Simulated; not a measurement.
# SnTe2 monolayer (2H): modes against biaxial strain in the plane of the sheet, part 2 of 2

Wanted: the shifts of the zone-centre modes of SnTe2 monolayer (2H) with strain.

DFT PBE, scalar-relativistic, plane waves, PAW; PAW set soft_1.

So far, highest optical mode at the zone centre (no LO-TO term) (cm⁻¹): step 5 (modes at rest) 105; step 7 (strain 5 %) 102.

### 8. A member of the series: biaxial strain of -3 % in the plane of the sheet (continued)

The steps of the relaxation:

```
step  energy less that of the first step (eV)  largest force component (eV/Å)
   1                                   0.0000                          0.0819
   2                                  -0.0009                          0.0460
   3                                  -0.0014                          0.0021
   4                                  -0.0014                          0.0021
   5                                  -0.0014                          0.0009
```

The run keeps the 12 symmetry operations that it works with, so distortions that break them were not tested.

The atoms that moved most (Å):

```
atom     dx     dy      dz  length
 Te2  0.000  0.000   0.018   0.018
 Te3  0.000  0.000  -0.018   0.018
```

Final coordinates:

```xyz
3
Lattice="3.6881 0.0000 0.0000 -1.8441 3.1940 0.0000 0.0000 0.0000 32.4110" Properties=species:S:1:pos:R:3
Sn    0.0000    2.1293   10.0000
Te    1.8441    1.0647   12.1972
Te    1.8441    1.0647    7.8028
```

This step gave:

```
area per atom : 3.927 Å²
```

The largest force component left is 0.91 meV/Å.

### 9. Modes of this member: biaxial strain of -3 % in the plane of the sheet

The zone-centre modes follow for biaxial strain of -3 % in the plane of the sheet.

input.yaml reads:

```yaml
crystal:
  lattice:
    - [3.6881169733, 0.0, 0.0]
    - [-1.8440584867, 3.194002991, 0.0]
    - [0.0, 0.0, 32.41096548]
  atoms:
    - { symbol: Sn, position: [0.3333333333, 0.6666666667, 0.3085375537] }
    - { symbol: Te, position: [0.6666666667, 0.3333333333, 0.3763286546] }
    - { symbol: Te, position: [0.6666666667, 0.3333333333, 0.2407464528] }
  periodic: [true, true, false]
kpoints:
  mp_grid: { grid: [12, 12, 1] }
hamiltonian:
  xc: pbe
  pseudopotentials: { kind: paw, paw: { folder: soft_1 } }
scf:
  occupations: { method: methfessel_paxton, width: 0.2 }
output:
  eigenvalues: true
phonons:
  method: dfpt
```

On the command line:

```
> dft run input.yaml --threads 4 --pin off --max-ram 16384MiB --backend cpu --events-out ev --progress --plain --runs-dir out
```

Run time: 1.7 min. Hardware: 4 threads of Arm Neoverse V1, shared host; peak memory 1.8 GiB; 6.6 min of CPU time.

Numbers from this step:

| Property | Result |
| --- | --- |
| sum-rule residual before enforcement | 1.52e-4 eV/Å² |
| highest optical mode at the zone centre (no LO-TO term) | 114.3 cm⁻¹ |
| lowest optical zone-centre mode | 58.6 cm⁻¹ |

Patterns of degenerate modes are one choice out of their space. Modes at Γ, with each element's share of the kinetic energy:

```
mode  frequency (cm⁻¹)  symmetry  Sn %  Te %
   1               0.0  acoustic    32    68
   2               0.0  acoustic    32    68
   3               0.0  acoustic    32    68
   4              58.6       E''     0   100
   5              58.6       E''     0   100
   6              87.8        E'    68    32
   7              87.8        E'    68    32
   8              96.4       A1'     0   100
   9             114.3      A2''    68    32
```

The lowest optical mode is real, 58.6 cm⁻¹, and the highest lies at 114.3 cm⁻¹.

For the highest optical mode at the zone centre (no LO-TO term), step 5 gave 105 cm⁻¹; this run, with strain -3 %, gives 114 cm⁻¹ (+8 %).

### 10. The series together

The members are set side by side, also those not shown above.

Energies are extrapolated to zero smearing, and E0 is that at rest; imaginary frequencies occur in the series; the cell is clamped and the atoms are relaxed; all runs use 12×12×1 k points and Methfessel-Paxton smearing of 0.2 eV. State of the crystal along the series:

```
strain (%)  E - E0 (meV/atom)
        -3              14.56
        -2               6.26
        -1              1.406
         0                  0
         1              1.569
         2              4.274
         3              7.513
         4              12.18
         5              15.68
```

Optical modes are counted from below at rest and tracked from member to member by their patterns, and modes that stay within 0.3 cm⁻¹ of each other stand once; labels, where given, are those at rest; imaginary frequencies occur in the series; the cell is clamped and the atoms are relaxed; all runs use 12×12×1 k points and Methfessel-Paxton smearing of 0.2 eV. Optical modes along the series:

```
strain (%)  optical mode 1 E'' (cm⁻¹)  optical mode 2 E' (cm⁻¹)  optical mode 3 A1' (cm⁻¹)  optical mode 4 A2'' (cm⁻¹)
        -3                       58.6                     87.82                      96.42                       114.3
        -2                      56.43                     87.25                      100.6                       114.5
        -1                      54.63                     85.66                      105.8                       111.2
         0                      53.04                     83.68                      103.5                       105.4
         1                       51.2                     82.13                      88.28                       98.61
         2                      48.65                     85.02                      80.54                       93.13
         3                       42.6                     88.97                      90.58                       94.17
         4                      27.52                     87.13                      76.37                       97.76
         5                     -25.85                     91.38                      87.96                       102.2
```

Value and slope at zero strain of a cubic (a lower polynomial where under five rows exist) through the rows within 2 % of rest. Slopes at rest:

```
               mode  frequency (cm⁻¹)  shift per percent of strain (cm⁻¹)
  optical mode 2 E'              83.4                               -2.17
 optical mode 3 A1'             101.3                              -10.02
optical mode 4 A2''             105.4                               -6.64
```

### 11. Outcome

```yaml
members: 9
highest_optical_mode_at_the_zone_centre_no_lo_to_term_at_rest: 105.4 cm⁻¹
optical_mode_2_e_shift_per_percent: -2.17 cm⁻¹
optical_mode_3_a1_shift_per_percent: -10.02 cm⁻¹
optical_mode_4_a2_shift_per_percent: -6.64 cm⁻¹
```

**Reading.** Within 2 % of rest optical mode 2 E', optical mode 3 A1' and optical mode 4 A2'' bend away from a straight line, so a single slope holds only near rest. A mode is imaginary at strain (%) 5, where this structure is not a minimum. These are harmonic frequencies at zero temperature: anharmonic shifts, linewidths and thermal expansion are left out. Spin-orbit coupling is left out, which can matter for the heavy elements here. With no gap, or one that is small against the smearing, the frequencies hang on the k mesh and the smearing, most of all near Kohn anomalies. A semilocal functional can close a gap that the real compound would have, so the metallic treatment may be an artefact of the level. The starting cell was built on a prototype and not taken from a measurement. Only the zone centre was solved, so an instability at another wavevector cannot show here.

[Logs are printed without paths, hosts, clocks, repeated set-up lines and the standing remarks that a program may print on its own settings, such as how far it seeks lower states.]

[Hosts, paths, dates, database ids (printed as entryN), source tags and the programs' standing remarks are cut or masked in the printed files.]
